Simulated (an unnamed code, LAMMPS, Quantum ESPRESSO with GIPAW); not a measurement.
# 29Si and 17O NMR of a model of amorphous hafnium silicate, part 2 of 2

LAMMPS, the unnamed code and Quantum ESPRESSO with GIPAW; PBE.

So far. Step 3 (Field gradients): ELF in the ab plane at fractional z = 0.189, with atoms of Hf and Si and O within 0.2 Å of it. It is the smooth field of the valence electrons, not physical close to the nuclei.

### 6. Sites, surroundings and shifts

A spectrum shows classes of sites and no single atoms, so each atom is labelled by its neighbours.

Reference lines, from the same functional and files: 29Si: δ = (307.6 − σ) / 1.246, zero at TMS, fitted to 11 measured sites in Al2Si2O5(OH)4, Al2SiO5, BaSiO3, Li2Si2O5, LiAlSi2O6, Mg3Si4O10(OH)2, Na2Si2O5, SiO2 and SrLi2SiO4 and others, with a scatter of 1.4 ppm (standard error over the points kept). Those crystals were relaxed in atoms and cell by the unnamed code on the PAW set used for this model (soft_1). The σ that goes into the line is σ_iso plus the shape term of a spherical sample, 7.5 ppm here. The silicon line rests on four-coordinate oxides alone. Of the shifts, some of 29Si (fitted from -108.5 to -68 ppm) lie beyond the fitted range, where the error can exceed the scatter.

The shieldings hold no macroscopic shape term. Neighbours count within bond cut-offs, each next neighbour once, also across a shared edge; Qn counts bridges to any network cation, and angles are those at anions between two network cations; modifiers count anions within a fixed reach (Li 2.6, Na and Ca 3.0, Sr 3.2, Ba 3.4, K 3.45 Å to O), and bonds to H stay out of an anion's mean; (×n) marks like atoms. Qn is a tetrahedron with n bridging anions; a number in brackets is a coordination number. C_Q is for 17O and 177Hf.

```csv
atom,surroundings,further,mean bond (Å),bridge angle (°),σ_iso (ppm),span (ppm),δ_iso (ppm),C_Q (MHz),η_Q
Hf1,Hf[6],next 7 Si (an anion bridges three),2.152,151,5177,743,-,2347.5,0.94
Hf2,Hf[7],next 9 Si (an anion bridges three) (a shared edge),2.216,158,5237,1042,-,-3395.8,0.70
Si3,Q4,"next 1 Hf, 4 Si (an anion bridges three) (a shared edge)",1.628,154,419.8,78.0,-96.1,-,-
Si4,Q4,"next 2 Hf, 3 Si (an anion bridges three)",1.631,152,434.2,74.5,-107.6,-,-
Si5,Q4,"next 1 Hf, 3 Si",1.624,138,428.8,10.9,-103.3,-,-
Si6,Q4,"next 1 Hf, 4 Si (an anion bridges three) (a shared edge)",1.641,148,428.4,58.3,-103.0,-,-
Si7,Q4,"next 2 Hf, 2 Si",1.643,152,437.6,70.3,-110.4,-,-
Si8,Q4,"next 2 Hf, 3 Si (an anion bridges three)",1.644,160,436.4,122.2,-109.4,-,-
Si9,Q4,"next 2 Hf, 3 Si (an anion bridges three)",1.646,146,433.6,116.6,-107.1,-,-
Si10,Q4,"next 1 Hf, 4 Si (an anion bridges three)",1.644,144,427.1,37.1,-102.0,-,-
Si11,Q4,"next 1 Hf, 3 Si",1.636,151,435.6,48.5,-108.8,-,-
Si12,Q4,"next 1 Hf, 4 Si (an anion bridges three)",1.629,144,430.2,23.2,-104.5,-,-
Si13,Q4,"next 2 Hf, 3 Si (an anion bridges three)",1.660,155,431.6,122.5,-105.5,-,-
O14,bridging Si-O-Si,-,1.635,126,197.2,-,-,-5.53,0.58
O15,bridging Hf-O-Si,-,1.908,170,128.9,-,-,-4.88,0.09
O16,O on 3 (HfSiSi),-,1.964,-,157.4,-,-,5.07,0.47
O17,bridging Si-O-Si,-,1.612,158,199.9,-,-,-6.48,0.22
O18,bridging Si-O-Si,-,1.649,131,192.0,-,-,-5.82,0.42
O19,bridging Si-O-Si,-,1.630,143,200.9,-,-,-6.28,0.16
O20,bridging Si-O-Si,-,1.614,147,208.1,-,-,-6.09,0.32
O21,bridging Si-O-Si,-,1.645,147,189.1,-,-,-6.78,0.20
O22,O on 3 (HfSiSi),-,1.966,-,188.0,-,-,-6.06,0.87
O23,bridging Hf-O-Si,-,1.783,156,77.2,-,-,-4.43,0.33
O24,bridging Si-O-Si,-,1.610,147,203.4,-,-,-6.15,0.09
O25,bridging Si-O-Si,-,1.611,161,190.7,-,-,-6.42,0.11
O26,O on 3 (HfSiSi),-,1.963,-,178.1,-,-,5.67,0.99
O27,bridging Si-O-Si,-,1.650,156,202.8,-,-,-6.88,0.16
O28,bridging Hf-O-Si,-,1.822,169,60.7,-,-,-4.80,0.36
O29,bridging Si-O-Si,-,1.617,152,201.6,-,-,-6.60,0.18
O30,bridging Si-O-Si,-,1.629,159,208.2,-,-,-6.77,0.03
O31,bridging Si-O-Si,-,1.633,144,202.3,-,-,-6.32,0.15
O32,bridging Hf-O-Si,-,1.774,137,0.6,-,-,-3.73,0.52
O33,O on 3 (HfSiSi),-,1.868,-,151.3,-,-,4.70,0.84
O34,O on 3 (HfSiSi),-,1.914,-,159.0,-,-,6.44,0.94
O35,bridging Hf-O-Si,-,1.836,136,92.6,-,-,-4.52,0.07
O36,bridging Hf-O-Si,-,1.820,168,56.4,-,-,-4.73,0.31
O37,bridging Si-O-Si,-,1.646,149,212.0,-,-,-6.84,0.09
O38,bridging Hf-O-Si,-,1.793,135,35.0,-,-,-3.88,0.53
O39,bridging Hf-O-Si,-,1.833,158,94.9,-,-,-5.00,0.38
```

Gathered by surroundings (P_Q = |C_Q| (1 + η²/3)^½):

```csv
nucleus,surroundings,atoms,scale,mean (ppm),range (ppm),mean P_Q (MHz)
29Si,Q4,11,δ_iso,-105.2,-110.4 to -96.1,-
17O,bridging Hf-O-Si,8,σ_iso,68.3,0.6 to 128.9,4.59
17O,O on 3 (HfSiSi),5,σ_iso,166.8,151.3 to 188.0,6.22
17O,bridging Si-O-Si,13,σ_iso,200.6,189.1 to 212.0,6.45
177Hf,Hf[6],1,σ_iso,5177,-,2673.49
177Hf,Hf[7],1,σ_iso,5237,-,3661.26
```

Simulated spectrum: 29Si MAS at 30 kHz, 11.7 T (99.0 MHz), lines broadened by 4 ppm; rigid lattice, with dipolar and J couplings left out.

(δ (ppm), intensity): (-79.5, 0.00), (-80.8, 0.00), (-82.2, 0.00), (-83.6, 0.00), (-84.9, 0.00), (-86.3, 0.01), (-87.6, 0.01), (-89.0, 0.01), (-90.4, 0.01), (-91.7, 0.03), (-93.1, 0.07), (-94.4, 0.16), (-95.8, 0.25), (-96.1, 0.25), (-97.2, 0.22), (-98.5, 0.16), (-99.9, 0.25), (-101.2, 0.53), (-102.6, 0.85), (-104.0, 0.97), (-105.3, 0.94), (-106.7, 0.96), (-107.9, 1.00), (-108.0, 1.00), (-109.4, 0.90), (-110.7, 0.60), (-112.1, 0.28), (-113.5, 0.10), (-114.8, 0.04), (-116.2, 0.03), (-117.5, 0.02), (-118.9, 0.01), (-120.3, 0.01), (-121.6, 0.01), (-123.0, 0.01), (-124.3, 0.01), (-125.7, 0.00), (-126.9, 0.00)

Well-separated maxima, weaker and overlapping ones left out (ppm: height): -96.1: 0.25, -107.9: 1.00.

### 7. What the settings change

One setting is changed on the same model to see how far the values hang on it.

Mean and r.m.s. change of σ_iso (ppm) by element against the run above.

```csv
run,Si mean,Si r.m.s.,O mean,O r.m.s.,Hf mean,Hf r.m.s.
GIPAW's own projectors,+0.4,0.4,-2.5,2.5,+5.5,5.5
```

### 8. Summary of results

```json
{
  "non-bridging anions per network cation": "0.00",
  "29Si in Q4": "11 atoms, mean δ_iso -105.2 ppm",
  "17O, bridging Hf-O-Si": "8 atoms, mean σ_iso 68.3 ppm, mean P_Q 4.59 MHz",
  "17O, O on 3 (HfSiSi)": "5 atoms, mean σ_iso 166.8 ppm, mean P_Q 6.22 MHz",
  "17O, bridging Si-O-Si": "13 atoms, mean σ_iso 200.6 ppm, mean P_Q 6.45 MHz",
  "177Hf, Hf with 6 neighbours": "1 atom, mean σ_iso 5177 ppm, mean P_Q 2673.49 MHz",
  "177Hf, Hf with 7 neighbours": "1 atom, mean σ_iso 5237 ppm, mean P_Q 3661.26 MHz"
}
```

The 39 atoms fall into 6 classes of surroundings; 29Si covers δ_iso -110.4 to -96.1 ppm over Q4. The cell grew by 2.5 % in volume. With GIPAW's own projectors the shieldings of Hf move most, by 5.5 ppm r.m.s. The shares of structural units belong to this one small cell, cooled at 20 K/ps, and are not those of a real glass. The swapped cations sit on sites inherited from the quenched model, so the network has not adjusted to them beyond a local relaxation. In tests on four oxide crystals this set-up gave field gradients 4 to 9 % above those of a second PAW code at oxygen, and 6 % below at Al in corundum. Spin-orbit coupling is missing, which matters for the heavy atoms and their light neighbours. Semilocal functionals place the empty d states of Hf too low, which deshields neighbouring O and F too much. The response used a single k-point, (¼, ¼, ¼). In tests on three oxide cells of about 25 atoms that left errors of 1 to 3.5 ppm on Si and Al, under 1 ppm on B, Li and H and 5 to 12 ppm on O (r.m.s., against a shifted 2×2×2 mesh); other nuclei were not tested. Spans missed by up to 10 ppm on Si and Al and by tens of ppm on O, so none are given for anions.

Measured cost of this study's runs, whether or not they are used above (39 atoms), on shared hosts:

| program | run | level | formula | k-mesh | cutoff | hardware | runs | wall time |
| --- | --- | --- | --- | --- | --- | --- | --- | --- |
| unnamed code | cell relaxation | PBE | Hf2Si11O26 | 2×2×2 | 420 eV | 4 threads of Arm Neoverse V2 | 1 | 1.8 min |
| unnamed code | SCF and fields at the nuclei | PBE | Hf2Si11O26 | 2×2×2 | 420 eV | 4 threads of Arm Neoverse V2 | 1 | 20 s |

Each time is that of one step. Some steps read the files of earlier runs, which need not all be listed here.

[Logs are printed without paths, hosts, clocks, repeated set-up lines and the standing remarks that a program may print on its own settings, such as how far it seeks lower states.]

[Hosts, paths, dates, database ids (printed as entryN), source tags and the programs' standing remarks are cut or masked in the printed files.]

[Where a shifted k mesh is named, it is that of the shielding runs; field gradients and relaxations by the unnamed code can have run on the unshifted mesh.]

[This study's Quantum ESPRESSO runs used a patched development version (8.0dev).]
